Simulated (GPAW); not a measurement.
## Local fields in the sheet polarisability of CsBr (honeycomb monolayer)

What do local fields do to the response of CsBr (honeycomb monolayer)?

Calculated with GPAW 26.7.0; LDA and many-body steps on it, plane waves.

### Step 1. Starting point

The cell holds 2 atoms: 1 Cs and 1 Br. Its edges and angles: a = 5.778 Å, b = 5.778 Å, c = 11.400 Å, α = 90.0°, β = 90.0°, γ = 120.0°. Vacuum lies along c.

Coordinates:

```
Cs Br
1.0
     5.77813    0.00000    0.00000
    -2.88906    5.00400    0.00000
     0.00000    0.00000   11.40000
Cs Br
1 1
Direct
  0.33333 0.66667 0.49961
  0.66667 0.33333 0.50038
```

The structure was relaxed with LDA. The runs that relaxed it are not among those shown. Spin-orbit coupling is left out unless a step names it.

### Step 2. Empty states on the mesh, 9×9×1 mesh, 438 bands

This step: GPAW 26.7.0; DFT, LDA, plane waves, PAW.

The sums over transitions need many empty states on a uniform mesh; this step solves for them.

run.py reads:

```python
import json
import numpy as np
from gpaw.mpi import world
from gpaw import GPAW

calc = GPAW('gs.gpw').fixed_density(kpts={'size': (9, 9, 1), 'gamma': True},
    nbands=511,
    convergence={'bands': 438},
    txt='nscf.txt')
calc.write('full.gpw', mode='all')
res = {}
kpts = calc.get_ibz_k_points()
res['kpts'] = kpts
res['eigenvalues'] = [calc.get_eigenvalues(kpt=k) for k in range(len(kpts))]
res['n_electrons'] = calc.get_number_of_electrons()

if world.rank == 0:
    with open('result.json', 'w') as f:
        json.dump(res, f, default=lambda x: x.tolist())
```

The run is started by

```bash
> mpirun -n 4 gpaw python run.py
```

Numbers of over 12 decimals in the logs are rounded to 6 here.

The program printed:

```text
Diagonalizing LCAO Hamiltonian
Converting LCAO to pw mode
convergence criteria:
- Maximum integral of absolute [eigenst]ate change: 4e-08 eV^2 / valence electron
maximum number of iterations: 100

SCF iterations
|iter     |     time |      energy | eigst |  dens |
|iter:   1|  |             | +4.90 |       |
|iter:   2|  |             | +3.72 |       |
|iter:   3|  |             | +2.61 |       |
[...]
|iter:  18|  |             | -7.07 |       |
|iter:  19|  |             | -7.39 |       |
|iter:  20|  |             | -7.57c|       |
SCF steps: 20
  __  _  _
 | _ |_)|_||  |
 |__||  | ||/\| - 26.7.0

Input parameters:
  mode=PW(ecut=450.000000),
  convergence={'bands': 438},
  gpts=array([30, 30, 56]),
  kpts=MonkhorstPack(size=(9, 9, 1), gamma=True),
  maxiter=100,
  nbands=511,
  occupations=Occupations(name='fermi-dirac', width=0.001, fixmagmom=False),
  parallel={},
  xc=XC(name='LDA')
# Writing to full.gpw (mode='all')
  [... matrices ...]

timing:  # [seconds]
  Total: 0.203  # ━━━━━━━━━━━━━━━━━━━━━━━━━━━━━━━━━━━━━━━━━━━━━━━━━━━━━━━━━━━
```

It took 12 min on 4 MPI ranks of Arm Neoverse V1, shared host; peak memory 2.3 GiB; 48 min of CPU time.

This step gave:

- gap: 4.104 eV
- k of the valence top: 0.3333, 0.3333, 0
- k of the conduction bottom: 0, 0, 0
- least direct gap: 4.265 eV
- k points computed: 12
- lowest point of the top converged band, above the valence top: 70.4458 eV

On this mesh the gap is 4.104 eV.

### Step 3. RPA response

The response function is computed on a frequency grid, with local fields up to the given cutoff.

This step: linear response, RPA, on LDA, plane waves, PAW.

run.py reads:

```python
import json
import numpy as np
from gpaw.mpi import world
from gpaw.response.df import DielectricFunction

df = DielectricFunction('full.gpw',
    ecut=50,
    nbands=438,
    eta=0.2,
    frequencies={'type': 'nonlinear', 'domega0': 0.05, 'omega2': 10.0},
    intraband=False,
    truncation='2D',
    txt='df.txt')
res = {'optical': {}, 'eels': []}
for d in 'x':
    y0, y = df.get_polarizability(direction=d, xc='RPA', filename=None)
    res['optical'][d] = [y0.real, y0.imag, y.real, y.imag]
res['w'] = df.get_frequencies()
for q_c in [[0.1111111111, 0, 0], [0.2222222222, 0, 0], [0.4444444444, 0, 0], [0.7777777778, 0, 0], [1.2222222222, 0, 0]]:
    res['eels'].append(df.get_eels_spectrum(q_c=q_c, xc='RPA', filename=None))

if world.rank == 0:
    with open('result.json', 'w') as f:
        json.dump(res, f, default=lambda x: x.tolist())
```

The run is started by

```bash
> mpirun -n 4 gpaw python run.py
```

The program printed:

```text
Using integrator: PointIntegrator
NonLinearFrequencyDescriptor(from 0.000 to 93.791 eV, 385 points)
Nonperiodic BCs:  [False False  True]
Using integrator: PointIntegrator
NonLinearFrequencyDescriptor(from 0.000 to 93.791 eV, 385 points)
Nonperiodic BCs:  [False False  True]

Calculating chi0 body with:
    Ground state adapter containing:
    Number of spins: 1
    Number of kpoints: 81
    Number of irreducible kpoints: 12
    Number of completely occupied states: 8
    Number of partially occupied states: 8
    Occupied states memory: 6.15234375 M / cpu

    Linear response parametrization:
    q_c: [0.0, 0.0, 0.0]
    Number of frequency points: 385
    Planewave cutoff: 50.0
    Number of bands: 438
    Number of planewaves: 271
    Broadening (eta): 0.2
    comm.size: 4
    kncomm.size: 4
    blockcomm.size: 1

    Memory estimate of potentially large arrays:
        chi0_wGG: 431.438980 M / cpu
Integrating chi0 body.

Symmetries of q_c:
    Direct symmetries (Uq -> q): 6
    Indirect symmetries (TUq -> q): 6
In total 12 allowed symmetries.

  [... matrices ...]
12 groups of equivalent kpoints. 85.185185% reduction.

Integral kind: spectral function

Calculating chi0 optical extensions with:
    Ground state adapter containing:
    Number of spins: 1
    Number of kpoints: 81
    Number of irreducible kpoints: 12
    Number of completely occupied states: 8
    Number of partially occupied states: 8
    Occupied states memory: 6.15234375 M / cpu

    Linear response parametrization:
    Number of frequency points: 385
    Planewave cutoff: 50.0
    Number of bands: 438
    Number of planewaves: 271
    Broadening (eta): 0.2
Integrating chi0 head and wings.

Symmetries of q_c:
    Direct symmetries (Uq -> q): 6
    Indirect symmetries (TUq -> q): 6
In total 12 allowed symmetries.

  [... matrices ...]
12 groups of equivalent kpoints. 85.185185% reduction.

Integral kind: spectral function wings

Calculating chi0 body with:
    Ground state adapter containing:
    Number of spins: 1
    Number of kpoints: 81
    Number of irreducible kpoints: 12
    Number of completely occupied states: 8
    Number of partially occupied states: 8
    Occupied states memory: 6.15234375 M / cpu

    Linear response parametrization:
    q_c: [0.1111111111, 0.0, 0.0]
    Number of frequency points: 385
    Planewave cutoff: 50.0
    Number of bands: 438
    Number of planewaves: 275
    Broadening (eta): 0.2
    comm.size: 4
    kncomm.size: 4
    blockcomm.size: 1

    Memory estimate of potentially large arrays:
        chi0_wGG: 444.269180 M / cpu
Integrating chi0 body.

Symmetries of q_c:
    Direct symmetries (Uq -> q): 2
    Indirect symmetries (TUq -> q): 0
In total 2 allowed symmetries.

  [... matrices ...]
45 groups of equivalent kpoints. 44.444444% reduction.

Integral kind: spectral function

[... 4 further calls ...]
```

Run time: 5 min. Hardware: 4 MPI ranks; peak memory 6 GiB.

This step gave:

```yaml
static_polarisability_of_the_sheet_a: 0.3895
the_same_without_local_fields: 0.5399
```

The static value is 0.39.

The Im polarisability of the sheet has structure finer than the step of the table below, so its rows give means over 1 eV, whole bins alone (the curve runs from 0 to 39.8 eV). Peaks (eV: height): xx, no local fields 6.4: 0.903, 7.8: 1.13, 12.6: 0.690, 13.6: 0.903, 14.6: 0.847; xx, local fields 6.4: 0.515, 8.0: 0.902, 11.2: 0.385, 16.0: 0.406.

RPA, broadening 0.2 eV. The Im polarisability of the sheet by photon energy; means over each step:

```tsv
photon energy (eV)	xx, no local fields (Å)	xx, local fields (Å)
1	0.00371	0.00241
2	0.00877	0.00569
3	0.0190	0.0123
4	0.0857	0.0572
5	0.298	0.202
6	0.699	0.351
7	0.884	0.529
8	0.973	0.778
9	0.436	0.425
10	0.351	0.229
11	0.471	0.342
12	0.528	0.325
13	0.625	0.326
14	0.753	0.328
15	0.598	0.322
16	0.317	0.387
17	0.218	0.306
18	0.164	0.218
19	0.130	0.180
20	0.106	0.155
21	0.0823	0.139
22	0.0646	0.122
23	0.0531	0.101
24	0.0454	0.0920
25	0.0414	0.0828
26	0.0384	0.0717
27	0.0317	0.0763
28	0.0250	0.0629
29	0.0219	0.0572
30	0.0197	0.0475
31	0.0176	0.0449
32	0.0153	0.0426
33	0.0129	0.0383
34	0.0116	0.0334
35	0.0106	0.0306
36	0.00902	0.0268
37	0.00751	0.0232
38	0.00707	0.0209
39	0.00596	0.0170
```

### Step 4. RPA response, local-field cutoff (9×9×1 mesh, 438 bands, screening to 15 eV, broadening 0.2 eV)

Changes to run.py since step 3:

```diff
@@ -6,3 +6,3 @@
 df = DielectricFunction('full.gpw',
-    ecut=50,
+    ecut=15,
     nbands=438,
@@ -18,3 +18,3 @@
 res['w'] = df.get_frequencies()
-for q_c in [[0.1111111111, 0, 0], [0.2222222222, 0, 0], [0.4444444444, 0, 0], [0.7777777778, 0, 0], [1.2222222222, 0, 0]]:
+for q_c in [[0.4444444444, 0, 0]]:
     res['eels'].append(df.get_eels_spectrum(q_c=q_c, xc='RPA', filename=None))
```

The run is started by

```bash
> mpirun -n 4 gpaw python run.py
```

The program printed:

```text
Using integrator: PointIntegrator
NonLinearFrequencyDescriptor(from 0.000 to 93.791 eV, 385 points)
Nonperiodic BCs:  [False False  True]
Using integrator: PointIntegrator
NonLinearFrequencyDescriptor(from 0.000 to 93.791 eV, 385 points)
Nonperiodic BCs:  [False False  True]

Calculating chi0 body with:
    Ground state adapter containing:
    Number of spins: 1
    Number of kpoints: 81
    Number of irreducible kpoints: 12
    Number of completely occupied states: 8
    Number of partially occupied states: 8
    Occupied states memory: 6.15234375 M / cpu

    Linear response parametrization:
    q_c: [0.0, 0.0, 0.0]
    Number of frequency points: 385
    Planewave cutoff: 15.0
    Number of bands: 438
    Number of planewaves: 37
    Broadening (eta): 0.2
    comm.size: 4
    kncomm.size: 4
    blockcomm.size: 1

    Memory estimate of potentially large arrays:
        chi0_wGG: 8.042374 M / cpu
Integrating chi0 body.

Symmetries of q_c:
    Direct symmetries (Uq -> q): 6
    Indirect symmetries (TUq -> q): 6
In total 12 allowed symmetries.

  [... matrices ...]
12 groups of equivalent kpoints. 85.185185% reduction.

Integral kind: spectral function

Calculating chi0 optical extensions with:
    Ground state adapter containing:
    Number of spins: 1
    Number of kpoints: 81
    Number of irreducible kpoints: 12
    Number of completely occupied states: 8
    Number of partially occupied states: 8
    Occupied states memory: 6.15234375 M / cpu

    Linear response parametrization:
    Number of frequency points: 385
    Planewave cutoff: 15.0
    Number of bands: 438
    Number of planewaves: 37
    Broadening (eta): 0.2
Integrating chi0 head and wings.

Symmetries of q_c:
    Direct symmetries (Uq -> q): 6
    Indirect symmetries (TUq -> q): 6
In total 12 allowed symmetries.

  [... matrices ...]
12 groups of equivalent kpoints. 85.185185% reduction.

Integral kind: spectral function wings

Calculating chi0 body with:
    Ground state adapter containing:
    Number of spins: 1
    Number of kpoints: 81
    Number of irreducible kpoints: 12
    Number of completely occupied states: 8
    Number of partially occupied states: 8
    Occupied states memory: 6.15234375 M / cpu

    Linear response parametrization:
    q_c: [0.4444444444, 0.0, 0.0]
    Number of frequency points: 385
    Planewave cutoff: 15.0
    Number of bands: 438
    Number of planewaves: 48
    Broadening (eta): 0.2
    comm.size: 4
    kncomm.size: 4
    blockcomm.size: 1

    Memory estimate of potentially large arrays:
        chi0_wGG: 13.53515625 M / cpu
Integrating chi0 body.

Symmetries of q_c:
    Direct symmetries (Uq -> q): 2
    Indirect symmetries (TUq -> q): 0
In total 2 allowed symmetries.

  [... matrices ...]
45 groups of equivalent kpoints. 44.444444% reduction.

Integral kind: spectral function
```

It took 66 s on 4 MPI ranks; peak memory 2.5 GiB.

Numbers from this step:

- static polarisability of the sheet (Å): 0.4259
- the same without local fields: 0.5399

The static value is 0.43.

### Step 5. RPA response, fewer bands (9×9×1 mesh, 13 bands, screening to 50 eV, broadening 0.2 eV)

Changes to run.py since step 4:

```diff
@@ -6,4 +6,4 @@
 df = DielectricFunction('full.gpw',
-    ecut=15,
-    nbands=438,
+    ecut=50,
+    nbands=13,
     eta=0.2,
@@ -18,3 +18,3 @@
 res['w'] = df.get_frequencies()
-for q_c in [[0.4444444444, 0, 0]]:
+for q_c in []:
     res['eels'].append(df.get_eels_spectrum(q_c=q_c, xc='RPA', filename=None))
```

The run is started by

```bash
> mpirun -n 4 gpaw python run.py
```

The program printed:

```text
Using integrator: PointIntegrator
NonLinearFrequencyDescriptor(from 0.000 to 27.020 eV, 256 points)
Nonperiodic BCs:  [False False  True]
Using integrator: PointIntegrator
NonLinearFrequencyDescriptor(from 0.000 to 27.020 eV, 256 points)
Nonperiodic BCs:  [False False  True]

Calculating chi0 body with:
    Ground state adapter containing:
    Number of spins: 1
    Number of kpoints: 81
    Number of irreducible kpoints: 12
    Number of completely occupied states: 8
    Number of partially occupied states: 8
    Occupied states memory: 6.15234375 M / cpu

    Linear response parametrization:
    q_c: [0.0, 0.0, 0.0]
    Number of frequency points: 256
    Planewave cutoff: 50.0
    Number of bands: 13
    Number of planewaves: 271
    Broadening (eta): 0.2
    comm.size: 4
    kncomm.size: 4
    blockcomm.size: 1

    Memory estimate of potentially large arrays:
        chi0_wGG: 286.87890625 M / cpu
Integrating chi0 body.

Symmetries of q_c:
    Direct symmetries (Uq -> q): 6
    Indirect symmetries (TUq -> q): 6
In total 12 allowed symmetries.

  [... matrices ...]
12 groups of equivalent kpoints. 85.185185% reduction.

Integral kind: spectral function

Calculating chi0 optical extensions with:
    Ground state adapter containing:
    Number of spins: 1
    Number of kpoints: 81
    Number of irreducible kpoints: 12
    Number of completely occupied states: 8
    Number of partially occupied states: 8
    Occupied states memory: 6.15234375 M / cpu

    Linear response parametrization:
    Number of frequency points: 256
    Planewave cutoff: 50.0
    Number of bands: 13
    Number of planewaves: 271
    Broadening (eta): 0.2
Integrating chi0 head and wings.

Symmetries of q_c:
    Direct symmetries (Uq -> q): 6
    Indirect symmetries (TUq -> q): 6
In total 12 allowed symmetries.

  [... matrices ...]
12 groups of equivalent kpoints. 85.185185% reduction.

Integral kind: spectral function wings
```

The job ended after 8.8 s (4 MPI ranks; peak memory 4.4 GiB; 35 s of CPU time).

This step gave:

```yaml
static_polarisability_of_the_sheet_a: 0.2077
the_same_without_local_fields: 0.2307
```

### Step 6. RPA response, scissors (9×9×1 mesh, 438 bands, screening to 50 eV, broadening 0.2 eV)

Changes to run.py since step 5:

```diff
@@ -7,3 +7,3 @@
     ecut=50,
-    nbands=13,
+    nbands=438,
     eta=0.2,
@@ -12,2 +12,3 @@
     truncation='2D',
+    eshift=1.5,
     txt='df.txt')
```

The run is started by

```bash
> mpirun -n 4 gpaw python run.py
```

The program printed:

```text
Using integrator: PointIntegrator
NonLinearFrequencyDescriptor(from 0.000 to 93.791 eV, 385 points)
Nonperiodic BCs:  [False False  True]
Using integrator: PointIntegrator
NonLinearFrequencyDescriptor(from 0.000 to 93.791 eV, 385 points)
Nonperiodic BCs:  [False False  True]

Calculating chi0 body with:
    Ground state adapter containing:
    Number of spins: 1
    Number of kpoints: 81
    Number of irreducible kpoints: 12
    Number of completely occupied states: 8
    Number of partially occupied states: 8
    Occupied states memory: 6.15234375 M / cpu

[...]
Ground state adapter containing:
    Number of spins: 1
    Number of kpoints: 81
    Number of irreducible kpoints: 12
    Number of completely occupied states: 8
    Number of partially occupied states: 8
    Occupied states memory: 6.15234375 M / cpu

    Linear response parametrization:
    Number of frequency points: 385
    Planewave cutoff: 50.0
    Number of bands: 438
    Number of planewaves: 271
    Broadening (eta): 0.2
Integrating chi0 head and wings.

Symmetries of q_c:
    Direct symmetries (Uq -> q): 6
    Indirect symmetries (TUq -> q): 6
In total 12 allowed symmetries.

  [... matrices ...]
12 groups of equivalent kpoints. 85.185185% reduction.

Integral kind: spectral function wings
```

It took 36 s on 4 MPI ranks; peak memory 6.1 GiB; 2.4 min of CPU time.

This step gave:

```
static polarisability of the sheet (Å) : 0.3394
the same without local fields          : 0.4596
```

The static value is 0.34.

The Im polarisability of the sheet has structure finer than the step of the table below, so its rows give means over 2 eV, whole bins alone (the curve runs from 0 to 39.8 eV). Peaks (eV: height): xx, no local fields 7.8: 0.914, 9.4: 1.13, 14.0: 0.679, 15.2: 0.887, 16.2: 0.850; xx, local fields 9.4: 0.886, 12.6: 0.384, 17.4: 0.412.

RPA, broadening 0.2 eV. The Im polarisability of the sheet by photon energy; means over each step:

```tsv
photon energy (eV)	xx, no local fields (Å)	xx, local fields (Å)
2	0.00452	0.00299
4	0.0153	0.0100
6	0.192	0.131
8	0.793	0.444
10	0.705	0.610
12	0.410	0.289
14	0.576	0.330
16	0.677	0.330
18	0.268	0.352
20	0.147	0.202
22	0.0943	0.150
24	0.0589	0.114
26	0.0435	0.0903
28	0.0351	0.0765
30	0.0235	0.0623
32	0.0187	0.0479
34	0.0141	0.0421
36	0.0111	0.0333
38	0.00828	0.0260
```

### Step 7. RPA response, q off the mesh (9×9×1 mesh, 438 bands, screening to 30 eV, broadening 0.2 eV)

Changes to run.py since step 6:

```diff
@@ -6,3 +6,3 @@
 df = DielectricFunction('full.gpw',
-    ecut=50,
+    ecut=30,
     nbands=438,
@@ -12,3 +12,2 @@
     truncation='2D',
-    eshift=1.5,
     txt='df.txt')
@@ -19,3 +18,3 @@
 res['w'] = df.get_frequencies()
-for q_c in []:
+for q_c in [[0.137, 0, 0]]:
     res['eels'].append(df.get_eels_spectrum(q_c=q_c, xc='RPA', filename=None))
```

The run is started by

```bash
> mpirun -n 4 gpaw python run.py
```

The program printed:

```text
Using integrator: PointIntegrator
NonLinearFrequencyDescriptor(from 0.000 to 93.791 eV, 385 points)
Nonperiodic BCs:  [False False  True]
Using integrator: PointIntegrator
NonLinearFrequencyDescriptor(from 0.000 to 93.791 eV, 385 points)
Nonperiodic BCs:  [False False  True]

Calculating chi0 body with:
    Ground state adapter containing:
    Number of spins: 1
    Number of kpoints: 81
    Number of irreducible kpoints: 12
    Number of completely occupied states: 8
    Number of partially occupied states: 8
    Occupied states memory: 6.15234375 M / cpu

[...]
Number of frequency points: 385
    Planewave cutoff: 30.0
    Number of bands: 438
    Number of planewaves: 127
    Broadening (eta): 0.2
    comm.size: 4
    kncomm.size: 4
    blockcomm.size: 1

    Memory estimate of potentially large arrays:
        chi0_wGG: 94.751968 M / cpu
Integrating chi0 body.

Symmetries of q_c:
    Direct symmetries (Uq -> q): 2
    Indirect symmetries (TUq -> q): 0
In total 2 allowed symmetries.

  [... matrices ...]
45 groups of equivalent kpoints. 44.444444% reduction.

Integral kind: spectral function

--- the script ended with ---
ValueError: Requested k-point is not on the grid. Please check that your q-points of interest are commensurate with the k-point grid.
```

The job ended after 38 s (4 MPI ranks; peak memory 3.2 GiB).

The run stopped with an error after 38 s.

The program's words: ValueError: Requested k-point is not on the grid. Please check that your q-points of interest are commensurate with the k-point grid.

The fault put into this input: q off the mesh.

### Step 8. The runs together

Times are wall times on 4 MPI ranks of Arm Neoverse V1, shared host, good to a factor of about two.

The polarisability of a sheet is α = (ε − 1) L / 4π, with L the height of the cell, and does not depend on L.

```tsv
run	static polarisability (Å)	without local fields	time
RPA response	0.39	0.54	5 min
RPA response, local-field cutoff (9×9×1 mesh, 438 bands, screening to 15 eV, broadening 0.2 eV)	0.43	0.54	66 s
RPA response, fewer bands (9×9×1 mesh, 13 bands, screening to 50 eV, broadening 0.2 eV)	0.21	0.23	8.8 s
RPA response, scissors (9×9×1 mesh, 438 bands, screening to 50 eV, broadening 0.2 eV)	0.34	0.46	36 s
```

### Step 9. What came out

```
RPA response                                                                                    : static polarisability (Å) 0.39
RPA response, local-field cutoff (9×9×1 mesh, 438 bands, screening to 15 eV, broadening 0.2 eV) : static polarisability (Å) 0.43
RPA response, fewer bands (9×9×1 mesh, 13 bands, screening to 50 eV, broadening 0.2 eV)         : static polarisability (Å) 0.21
RPA response, scissors (9×9×1 mesh, 438 bands, screening to 50 eV, broadening 0.2 eV)           : static polarisability (Å) 0.34
```

**Reading.** In the optical limit the electronic static polarisability (Å) is 0.39, against 0.54 without local fields. RPA response, local-field cutoff (9×9×1 mesh, 438 bands, screening to 15 eV, broadening 0.2 eV): static polarisability (Å) = 0.43. RPA response, fewer bands (9×9×1 mesh, 13 bands, screening to 50 eV, broadening 0.2 eV): static polarisability (Å) = 0.21. RPA response, scissors (9×9×1 mesh, 438 bands, screening to 50 eV, broadening 0.2 eV): static polarisability (Å) = 0.34. ε(0) converges slowly with a Γ-centred mesh, and this one is not shown settled. Unless a shift is named, the levels are those of the density functional, and only a kernel with a long-range part can bind an exciton.

[Paths, hosts, dates, memory and timing lines, banners, echoed tables and standing remarks are left out of the program output.]

[Logs are printed without paths, hosts, clocks, repeated set-up lines and the standing remarks that a program may print on its own settings, such as how far it seeks lower states.]

[Runs of the session that timed out or met a known fault of the program may be left out.]

[Hosts, paths, dates, database ids (printed as entryN), source tags and the programs' standing remarks are cut or masked in the printed files.]
